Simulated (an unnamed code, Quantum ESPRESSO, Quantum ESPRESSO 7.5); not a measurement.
# The work function of Ir(100), 5 layers, one monolayer of Au on hollow sites, level by level

Wanted: work functions and the surface dipole of Ir(100), 5 layers, one monolayer of Au on hollow sites at several levels.

Method: plane-wave DFT, PBE, GBRV ultrasoft pseudopotentials (geometry and cross-check by the unnamed code with PAW datasets; geometry under PBE), in Quantum ESPRESSO 7.5.

Report form: the programs' logs are mostly left out.

## 1. Set-up

The cell holds 6 atoms: 5 Ir and 1 Au. Its edges and angles: a = 2.715 Å, b = 2.715 Å, c = 26.680 Å, α = 90.0°, β = 90.0°, γ = 90.0°. It derives from Ir. Vacuum lies along c.

## 2. Geometry from the unnamed code

A relaxation in the unnamed code fixes the structure of this slab for the runs on it.

input.yaml

```yaml
crystal:
  lattice:
    - [2.7152900398, 0.0, 0.0]
    - [0.0, 2.7152900398, 0.0]
    - [0.0, 0.0, 26.68]
  atoms:
    - { symbol: Ir, position: [0.0, 0.0, 0.3110944528] }
    - { symbol: Ir, position: [0.5, 0.5, 0.3830584708] }
    - { symbol: Ir, position: [0.0, 0.0, 0.4550224888] }
    - { symbol: Ir, position: [0.5, 0.5, 0.5269865067] }
    - { symbol: Ir, position: [0.0, 0.0, 0.5989505247] }
    - { symbol: Au, position: [0.5, 0.5, 0.6737864373] }
kpoints:
  mp_grid: { grid: [10, 10, 1] }
hamiltonian:
  xc: pbe
scf:
  occupations: { method: fermi_dirac, width: 0.1 }
  convergence: { dr2_threshold: 1.0e-08 }
efield:
  axis: 3
  dipole_correction: true
  ramp_position: 0.97
  ramp_width: 0.04
relax:
  f_tol: 0.01
  constraints: [{ sites: [0, 1, 2] }]
output:
  write_potential: true
  write_density: true
  volumetric_format: npy
```

Command:

```console
dft run input.yaml --threads 4 --pin off --max-ram 8192MiB --backend cpu --events-out ev --progress --plain --runs-dir out
```

Run time: 34 s. Hardware: 4 threads of Arm Neoverse V1, shared host; peak memory 0.65 GiB; 2.2 min of CPU time.

The steps of the relaxation:

```csv
step,energy less that of the first step (eV),largest force component (eV/Å)
1,0.0000,1.5104
2,-0.0987,1.0204
3,-0.1280,0.1811
4,-0.1315,0.0199
5,-0.1315,0.0018
```

Forces are held to the 8 operations that the run works with; a distortion that breaks them can't arise in this run.

The atoms that moved most (Å):

```csv
atom,dx,dy,dz,length
Au6,0.000,0.000,0.202,0.202
Ir4,0.000,0.000,0.063,0.063
Ir5,0.000,0.000,0.008,0.008
```

Final coordinates:

```cif
data_structure
_symmetry_space_group_name_H-M 'P 1'
_symmetry_Int_Tables_number 1
_cell_length_a 2.7153
_cell_length_b 2.7153
_cell_length_c 26.6800
_cell_angle_alpha 90.000
_cell_angle_beta 90.000
_cell_angle_gamma 90.000
_cell_volume 196.71
loop_
_atom_site_label
_atom_site_type_symbol
_atom_site_fract_x
_atom_site_fract_y
_atom_site_fract_z
_atom_site_occupancy
Ir1 Ir 0.00000 0.00000 0.31109 1
Ir2 Ir 0.50000 0.50000 0.38306 1
Ir3 Ir 0.00000 0.00000 0.45502 1
Ir4 Ir 0.50000 0.50000 0.52933 1
Ir5 Ir 0.00000 0.00000 0.59925 1
Au6 Au 0.50000 0.50000 0.68134 1
```

The relaxation lowers the energy by 22 meV an atom. Held were the atoms numbered 1, 2 and 3; the forces quoted are those on the free ones.

This step gave:

| Property | Result |
| --- | --- |
| free energy | -72823.7624 eV |
| energy at zero smearing | -72823.6648 eV |
| smearing term TS | 0.1953 eV |
| Fermi energy | 8.031 eV |
| symmetry operations | 8 |
| work function of the upper face | 5.214 eV |
| work function of the lower face | 5.547 eV |
| dipole along the normal | 0.01356 e·Å |

## 3. Ground state

A dipole correction (tefield, dipfield, eamp = 0) lets each face keep its own vacuum level; its ramp sits in the vacuum at emaxpos, and symmetry is switched off.

Level of this step: plane-wave DFT, PBE, GBRV ultrasoft pseudopotentials (Quantum ESPRESSO 7.5).

scf.in

```
&control
  prefix = 'scf'
  outdir = './out'
  pseudo_dir = './pseudo'
  calculation = 'scf'
  tprnfor = .true.
  tefield = .true.
  dipfield = .true.
/
&system
  ibrav = 0
  nat = 6
  ntyp = 2
  ecutwfc = 40
  ecutrho = 200
  occupations = 'smearing'
  smearing = 'mv'
  degauss = 0.02
  edir = 3
  emaxpos = 0.97
  eopreg = 0.04
  eamp = 0.0
/
&electrons
  conv_thr = 1e-07
  mixing_beta = 0.4
  electron_maxstep = 120
  mixing_mode = 'local-TF'
/
ATOMIC_SPECIES
  Ir  192.2170  ir_pbe_v1.2.uspp.F.UPF
  Au  196.9666  au_pbe_v1.uspp.F.UPF
CELL_PARAMETERS angstrom
  2.71529003980000 0.00000000000000 0.00000000000000
  0.00000000000000 2.71529003980000 0.00000000000000
  0.00000000000000 0.00000000000000 26.68000000000000
ATOMIC_POSITIONS crystal
  Ir  0.000000000000 0.000000000000 0.311094452800
  Ir  0.500000000000 0.500000000000 0.383058470800
  Ir  0.000000000000 0.000000000000 0.455022488800
  Ir  0.500000000000 0.500000000000 0.529330045067
  Ir  0.000000000000 -0.000000000000 0.599251044174
  Au  0.500000000000 0.500000000000 0.681343237811
K_POINTS automatic
  10 10 1 0 0 0
```

Command:

```console
OMP_NUM_THREADS=1 mpirun -n 4 pw.x -nk 4 -in scf.in > scf.out
```

Read from the output:

| Quantity | Value |
| --- | --- |
| free energy | -13928.4730 eV |
| Fermi energy | 7.262 eV |
| dipole along the normal | 0.01345 e·Å |

Routines nest. By routine:

```csv
routine,calls
PWSCF,1
electrons,1
c_bands,62
cegterg,832
h_psi,5500
fftw,345580
vloc_psi,5500
sum_band,62
calbec,6358
h_psi:calbec,5500
add_vuspsi,5500
s_psi,5500
mix_rho,62
cdiaghg,5487
```

The run needed 62 iterations to bring the estimated error under 1e-07 Ry; the largest force on any atom, held or free, is 1.03 eV/Å.

## 4. Potential by pp.x

plot_num = 11 writes the bare and Hartree potential. It leaves out exchange and correlation, which fade slowly, so it flattens close to the surface.

pot.in

```
&inputpp
  prefix = 'scf'
  outdir = './out'
  filplot = 'pot.dat'
  plot_num = 11
/
```

Command:

```console
OMP_NUM_THREADS=1 mpirun -n 4 pp.x -in pot.in > pot.out
```

Hardware: 4 MPI ranks.

Read from the output:

- work function of the upper face: 5.226 eV
- slope of the potential above: 1.29e-4 eV/Å
- upper vacuum line continued to the top atoms, over the Fermi level: 5.225 eV
- work function of the lower face: 5.556 eV
- slope of the potential below: -1.38e-4 eV/Å
- lower vacuum line continued to the bottom atoms, over the Fermi level: 5.555 eV

Electrostatic potential energy of an electron, with the sawtooth; zero at the Fermi level. Potential energy, planar mean against z:

```csv
z (Å),"potential energy, planar mean (eV)"
0.0,5.47
0.5,5.56
1.0,5.56
1.5,5.56
2.0,5.56
2.5,5.56
3.0,5.56
3.5,5.56
4.0,5.56
4.5,5.55
5.0,5.55
5.5,5.52
6.0,5.42
6.5,5.01
7.0,3.45
7.5,-2.78
8.0,-18.8
8.5,-20.9
9.0,-7.31
9.5,-7.24
10.0,-21.3
10.5,-20.1
11.0,-6.07
11.5,-9.59
12.0,-22.3
12.5,-18.1
13.0,-4.34
13.5,-9.96
14.0,-22.6
14.5,-17.9
15.0,-5.12
15.5,-14.3
16.0,-22.7
16.5,-12.9
17.0,-1.17
17.5,-2.05
18.0,-1.85
18.5,-2.14
19.0,-0.273
19.5,3.64
20.0,4.84
20.5,5.13
21.0,5.20
21.5,5.22
22.0,5.22
22.5,5.23
23.0,5.23
23.5,5.23
24.0,5.23
24.5,5.23
25.0,5.23
25.5,5.23
26.0,5.26
26.5,5.42
```

Electrostatic potential energy in the ca plane at fractional y = 0.500, with atoms of Ir and Au within 0.2 Å of it. With pseudopotentials it is smooth inside the atoms' cores, unlike the true potential.

Ten even steps from '0' (-83 eV) to '9' (5 eV), each cell a mean:
```
99888999999998889999999998899999999999999999
98645799999986468999999888889999999999999999
97201489999861015899999889988999999999999999
85000289999840004899999899988999999999999999
96100389999850005899999899988999999999999999
98523689999974247999999888889999999999999999
99877899999988788999999988899999999999999999
99989999999999899999999999999999999999999999
```
Columns run along c (16.0 Å, from fractional 0.34 to 0.94 of the cell; values clipped at the 3rd and 97th percentile), rows up along a (2.7 Å). Atoms in or near the plane, at fractional coordinates: Ir at (0.38, 0.50), Ir at (0.53, 0.50), Au at (0.68, 0.50).

The vacuum is flat to 0.1 meV/Å, so its level is well defined. Inside the slab the curve depends on the local part of the pseudopotentials; only the vacuum level has a meaning of its own.

## 5. Macroscopic average

average.x takes the planar mean and smooths it over a window of one repeat.

avg.in

```
1
pot.dat
1.0
556
3
3.6282741593
```

Command:

```console
OMP_NUM_THREADS=1 average.x < avg.in > avg.out
```

Read from the output:

| Item | Value |
| --- | --- |
| average.x's running mean inside the slab, on the run's own zero | -6.874 eV |
| mean potential by an exact Fourier window inside the slab, on the run's own zero | -6.871 eV |

The potential energy (planar mean) oscillates, so the rows of the table below give means over windows of 1.92 Å about each position, cut where the curve ends. Its maxima inside the range that stand out by 2 % of the span (Å: eV): 9.3: -3.87, 11.2: -4.39, 13.1: -3.52, 15.1: -4.86, 17.1: -0.887, 18.1: -1.55. Its minima: 8.3: -22.3, 10.2: -23.0, 12.1: -23.0, 14.2: -23.1, 16.0: -22.6, 17.7: -2.52, 18.6: -2.26.

Electrostatic potential energy of an electron, with the sawtooth; zero at the Fermi level; window 1.9200 Å. The potential energy by z; means over each step:

```csv
z (Å),planar mean (eV),running mean (eV)
0.96,5.55,5.53
2.88,5.56,5.56
4.80,5.54,5.52
6.72,2.99,1.04
8.64,-13.5,-12.9
10.56,-14.2,-14.1
12.48,-13.8,-13.8
14.40,-14.4,-14.3
16.32,-12.7,-11.3
18.24,-1.61,-1.23
20.16,4.54,4.03
22.08,5.22,5.22
24.00,5.23,5.23
25.92,5.28,5.30
```

Where the running mean is not flat inside, average.x's window, rounded to the grid, doesn't match the spacings there.

## 6. Density by pp.x

The density shows how far the electrons spill into the vacuum.

rho.in

```
&inputpp
  prefix = 'scf'
  outdir = './out'
  filplot = 'rho.dat'
  plot_num = 0
/
```

Command:

```console
OMP_NUM_THREADS=1 mpirun -n 4 pp.x -in rho.in > rho.out
```

Read from the output:

* electrons by integration: 86.00 e

The valence density, planar mean oscillates, so the rows of the table below give means over windows of 1 Å about each position, cut where the curve ends. Its maxima inside the range that stand out by 2 % of the span (Å: e/Å³): 8.0: 1.48, 8.6: 1.52, 10.0: 1.52, 10.4: 1.52, 11.9: 1.53, 12.3: 1.51, 13.9: 1.52, 14.3: 1.52, 15.8: 1.52, 16.2: 1.51, 18.1: 1.09. Its minima: 8.3: 1.36, 9.2: 0.502, 10.2: 1.37, 11.2: 0.502, 12.1: 1.37, 13.1: 0.455, 14.1: 1.37, 15.0: 0.544, 16.0: 1.37, 17.1: 0.315.

Mean over planes. The valence density, planar mean by z; means over each step:

```csv
z (Å),"valence density, planar mean (e/Å³)"
4,3.4e-5
5,5.1e-4
6,0.00771
7,0.126
8,1.17
9,0.867
10,1.29
11,0.801
12,1.35
13,0.709
14,1.35
15,0.800
16,1.39
17,0.473
18,0.919
19,0.393
20,0.0240
21,0.00137
22,8.9e-5
```

Valence density in the ca plane at fractional y = 0.500, with atoms of Ir and Au within 0.2 Å of it. It is the smooth field of the valence electrons, not physical close to the nuclei.

Values in e/Å³, 5 rows by 16 columns, each cell a mean:
```
0.5 0.9 0.4 0.4 0.5 0.9 0.4 0.3 0.4 0.8 0.2 0.0 0.0 0.0 0.0 0.0
1.5 4.4 0.6 0.2 1.9 4.1 0.5 0.2 1.1 2.6 0.4 0.0 0.0 0.0 0.0 0.0
2.4 2.6 0.9 0.2 2.9 2.2 0.7 0.2 1.4 3.6 0.6 0.0 0.0 0.0 0.0 0.0
0.9 3.1 0.5 0.3 1.2 2.9 0.4 0.3 0.7 1.8 0.3 0.0 0.0 0.0 0.0 0.0
0.4 0.5 0.4 0.4 0.4 0.5 0.4 0.4 0.3 0.4 0.1 0.0 0.0 0.0 0.0 0.0
```
Columns run along c (16.0 Å, from fractional 0.34 to 0.94 of the cell), rows up along a (2.7 Å). Atoms in or near the plane, at fractional coordinates: Ir at (0.38, 0.50), Ir at (0.53, 0.50), Au at (0.68, 0.50).

The density integrates to 86.000 electrons, as the 86 of the input ask.

## 7. Projections on atomic orbitals

projwfc.x splits the states by atom and orbital; the spilling says how much the atomic basis misses.

pdos.in

```
&projwfc
  prefix = 'scf'
  outdir = './out'
  filpdos = 'pdos'
  Emin = -0.738
  Emax = 11.262
  DeltaE = 0.1
  ngauss = 0
  degauss = 0.01
/
```

Command:

```console
OMP_NUM_THREADS=1 mpirun -n 4 projwfc.x -in pdos.in > pdos.out
```

This step gave:

* spilling of the projection: 9.00e-4

Projected DOS an atom over height of the atomic layer and energy from the Fermi level. Columns are the atomic layers from the bottom up.

Ten even steps from '_' (0.09 states/eV) to '@' (2.98 states/eV), each cell a mean:
```
========--__
====++==--__
==--::--==__
++--::::==..
++--::::==..
##::--::==..
++--==::**--
--::::::::--
##--::==--##
--::----==@@
==++====--##
==++##++==##
----====--##
::----==--**
--==------%%
::--::--::==
::==::--====
::++::------
..======--..
__----==::__
__..::::..__
____________
```
Columns: height of the atomic layer (Å) from 8.3 to 18.2 (not evenly spaced); rows upwards: energy from the Fermi level (eV) from -8.00 to 1.20.

The atomic orbitals miss 0.1 % of the occupied states; for empty states the projections can miss much more.

## 8. Self-consistent run, with startingpot = atomic

A first try, with the settings that serve most slabs.

esm.try.in

```
&control
  prefix = 'esm'
  outdir = './out'
  pseudo_dir = './pseudo'
  calculation = 'scf'
  tprnfor = .true.
/
&system
  ibrav = 0
  nat = 6
  ntyp = 2
  ecutwfc = 40
  ecutrho = 200
  occupations = 'smearing'
  smearing = 'mv'
  degauss = 0.02
  assume_isolated = 'esm'
  esm_bc = 'bc1'
/
&electrons
  conv_thr = 1e-07
  mixing_beta = 0.4
  electron_maxstep = 120
  mixing_mode = 'local-TF'
/
ATOMIC_SPECIES
  Ir  192.2170  ir_pbe_v1.2.uspp.F.UPF
  Au  196.9666  au_pbe_v1.uspp.F.UPF
CELL_PARAMETERS angstrom
  2.71529003980000 0.00000000000000 0.00000000000000
  0.00000000000000 2.71529003980000 0.00000000000000
  0.00000000000000 0.00000000000000 26.68000000000000
ATOMIC_POSITIONS crystal
  Ir  0.000000000000 0.000000000000 -0.185124392505
  Ir  0.500000000000 0.500000000000 -0.113160374505
  Ir  0.000000000000 0.000000000000 -0.041196356505
  Ir  0.500000000000 0.500000000000 0.033111199762
  Ir  0.000000000000 -0.000000000000 0.103032198868
  Au  0.500000000000 0.500000000000 0.185124392505
K_POINTS automatic
  10 10 1 0 0 0
```

Command:

```console
OMP_NUM_THREADS=1 mpirun -n 4 pw.x -nk 4 -in esm.try.in > esm.try.out
```

This try failed: “exit 1”.

The message is a late symptom: the SCF loop had diverged, with an estimated accuracy of 1.94e+04 Ry in its last cycle.

## 9. Self-consistent run

A plain periodic run, loosely converged, makes a sound starting density. Its levels are not used.

esm.pre.in, as its differences from the input of step 8:

```diff
@@ -1,3 +1,3 @@
 &control
-  prefix = 'esm'
+  prefix = 'esm.pre'
   outdir = './out'
@@ -16,7 +16,5 @@
   degauss = 0.02
-  assume_isolated = 'esm'
-  esm_bc = 'bc1'
 /
 &electrons
-  conv_thr = 1e-07
+  conv_thr = 1e-05
   mixing_beta = 0.4
```

Command:

```console
OMP_NUM_THREADS=1 mpirun -n 4 pw.x -nk 4 -in esm.pre.in > esm.pre.out
```

Numbers from this step:

```
free energy  : -13928.4731 eV
Fermi energy : 7.266 eV
```

## 10. Self-consistent run: open boundaries by the effective screening medium

The run with open boundaries is repeated, now from the density of the periodic run.

The effective screening medium with bc1 puts vacuum on both sides and removes the images along the normal. The slab must sit about z = 0, symmetry is kept, and the .esm1 file holds the planar potential.

esm.in, as its differences from the input of step 9:

```diff
@@ -1,3 +1,3 @@
 &control
-  prefix = 'esm.pre'
+  prefix = 'esm'
   outdir = './out'
@@ -16,5 +16,7 @@
   degauss = 0.02
+  assume_isolated = 'esm'
+  esm_bc = 'bc1'
 /
 &electrons
-  conv_thr = 1e-05
+  conv_thr = 1e-07
   mixing_beta = 0.4
@@ -22,2 +24,3 @@
   mixing_mode = 'local-TF'
+  startingpot = 'file'
 /
```

Command:

```console
cp -r out/esm.pre.save out/esm.save
OMP_NUM_THREADS=1 mpirun -n 4 pw.x -nk 4 -in esm.in > esm.out
```

Read from the output:

```
free energy                                                    : -13928.4730 eV
Fermi energy                                                   : -5.394 eV
vacuum line at the lower end of the cell, over the Fermi level : 5.550 eV
vacuum line at the upper end of the cell, over the Fermi level : 5.239 eV
```

The potential energy, planar mean oscillates, so the rows of the table below give means over windows of 1.89 Å about each position, cut where the curve ends. Its maxima inside the range that stand out by 2 % of the span (Å: eV): -4.0: -3.89, -2.1: -4.42, -0.1: -3.50, 1.8: -4.96, 3.9: -0.880, 4.9: -1.55. Its minima: -4.9: -22.3, -3.0: -23.0, -1.1: -23.0, 0.9: -23.1, 2.8: -22.6, 4.5: -2.50, 5.3: -2.25.

Electrostatic potential energy of an electron; zero at the Fermi level. Potential energy, planar mean against z; means over each step:

```csv
z (Å),"potential energy, planar mean (eV)"
-12.39,5.55
-10.50,5.55
-8.61,5.54
-6.72,4.14
-4.83,-13.4
-2.94,-14.3
-1.05,-14.2
0.84,-14.3
2.73,-13.9
4.62,-1.81
6.51,3.40
8.40,5.23
10.29,5.24
12.18,5.24
```

The vacuum levels are read from the outermost 0.7 Å of the cell on either side.

The run needed 26 iterations to bring the estimated error under 1e-07 Ry; the largest force on any atom, held or free, is 1.03 eV/Å.

The upper level is 5.239 eV against 5.226 eV from the periodic run.

## 11. Self-consistent run: PBEsol, GBRV ultrasoft

The geometry stays; functional or pseudopotentials change.

Level of this step: plane-wave DFT, PBEsol, GBRV ultrasoft pseudopotentials (Quantum ESPRESSO 7.5).

gbrv-pbesol.in, as its differences from the input of step 10:

```diff
@@ -1,3 +1,3 @@
 &control
-  prefix = 'esm'
+  prefix = 'gbrv-pbesol'
   outdir = './out'
@@ -24,7 +24,6 @@
   mixing_mode = 'local-TF'
-  startingpot = 'file'
 /
 ATOMIC_SPECIES
-  Ir  192.2170  ir_pbe_v1.2.uspp.F.UPF
-  Au  196.9666  au_pbe_v1.uspp.F.UPF
+  Ir  192.2170  ir_pbesol_v1.2.uspp.F.UPF
+  Au  196.9666  au_pbesol_v1.uspp.F.UPF
 CELL_PARAMETERS angstrom
```

Command:

```console
OMP_NUM_THREADS=1 mpirun -n 4 pw.x -nk 4 -in gbrv-pbesol.in > gbrv-pbesol.out
```

This step gave:

| Item | Value |
| --- | --- |
| free energy | -13916.7956 eV |
| Fermi energy | -5.525 eV |
| vacuum line at the lower end of the cell, over the Fermi level | 5.679 eV |
| vacuum line at the upper end of the cell, over the Fermi level | 5.370 eV |

The potential energy, planar mean oscillates, so the rows of the table below give means over windows of 1.89 Å about each position, cut where the curve ends. Its maxima inside the range that stand out by 2 % of the span (Å: eV): -4.0: -3.70, -2.1: -4.24, -0.1: -3.32, 1.8: -4.78, 3.9: -0.671, 4.9: -1.46. Its minima: -4.9: -22.2, -3.0: -22.8, -1.1: -22.8, 0.9: -23.0, 2.8: -22.5, 4.5: -2.35, 5.3: -2.14.

Electrostatic potential energy of an electron; zero at the Fermi level. The potential energy, planar mean by z; means over each step:

z (Å), potential energy, planar mean (eV) and a bar from the least value:
```
   -12.39        5.7 ##############################
   -10.50        5.7 ##############################
    -8.61        5.7 ##############################
    -6.72        4.3 ############################
    -4.83      -13.2 #
    -2.94      -14.1 
    -1.05      -14.0 
     0.84      -14.2 
     2.73      -13.7 #
     4.62       -1.7 ###################
     6.51        3.6 ###########################
     8.40        5.4 ##############################
    10.29        5.4 ##############################
    12.18        5.4 ##############################
```

The upper face goes from 5.239 eV (PBE, GBRV) to 5.370 eV, a change of +0.131 eV.

## 12. Ground state, with startingpot = atomic

Level of this step: plane-wave DFT, RPBE, GBRV ultrasoft pseudopotentials made under PBE (Quantum ESPRESSO 7.5). input_dft overrides the functional of the files.

gbrv-rpbe.try.in, as its differences from the input of step 11:

```diff
@@ -1,3 +1,3 @@
 &control
-  prefix = 'gbrv-pbesol'
+  prefix = 'gbrv-rpbe'
   outdir = './out'
@@ -13,2 +13,3 @@
   ecutrho = 200
+  input_dft = 'rpbe'
   occupations = 'smearing'
@@ -26,4 +27,4 @@
 ATOMIC_SPECIES
-  Ir  192.2170  ir_pbesol_v1.2.uspp.F.UPF
-  Au  196.9666  au_pbesol_v1.uspp.F.UPF
+  Ir  192.2170  ir_pbe_v1.2.uspp.F.UPF
+  Au  196.9666  au_pbe_v1.uspp.F.UPF
 CELL_PARAMETERS angstrom
```

Command:

```console
OMP_NUM_THREADS=1 mpirun -n 4 pw.x -nk 4 -in gbrv-rpbe.try.in > gbrv-rpbe.try.out
```

The run ended without convergence. The estimated SCF accuracy went from 1.99e+03 Ry in the first cycle kept to 9.7e-05 Ry at best and 0.000489 Ry in the last.

From atomic densities this run did not converge under open boundaries; a start from the density of a periodic run is one way round.

## 13. Ground state

gbrv-rpbe.pre.in, as its differences from the input of step 12:

```diff
@@ -1,3 +1,3 @@
 &control
-  prefix = 'gbrv-rpbe'
+  prefix = 'gbrv-rpbe.pre'
   outdir = './out'
@@ -17,7 +17,5 @@
   degauss = 0.02
-  assume_isolated = 'esm'
-  esm_bc = 'bc1'
 /
 &electrons
-  conv_thr = 1e-07
+  conv_thr = 1e-05
   mixing_beta = 0.4
```

Command:

```console
OMP_NUM_THREADS=1 mpirun -n 4 pw.x -nk 4 -in gbrv-rpbe.pre.in > gbrv-rpbe.pre.out
```

Numbers from this step:

- free energy: -13932.7949 eV
- Fermi energy: 7.384 eV

[end of part 1 of 2]

[Logs are printed without paths, hosts, clocks, repeated set-up lines and the standing remarks that a program may print on its own settings, such as how far it seeks lower states.]

[Hosts, paths, dates, database ids (printed as entryN), source tags and the programs' standing remarks are cut or masked in the printed files.]

[Maps of the electrostatic potential energy from the unnamed code leave out the sawtooth potential of an applied field or a dipole correction, so their vacuum need not be flat; planar profiles and work functions include it.]
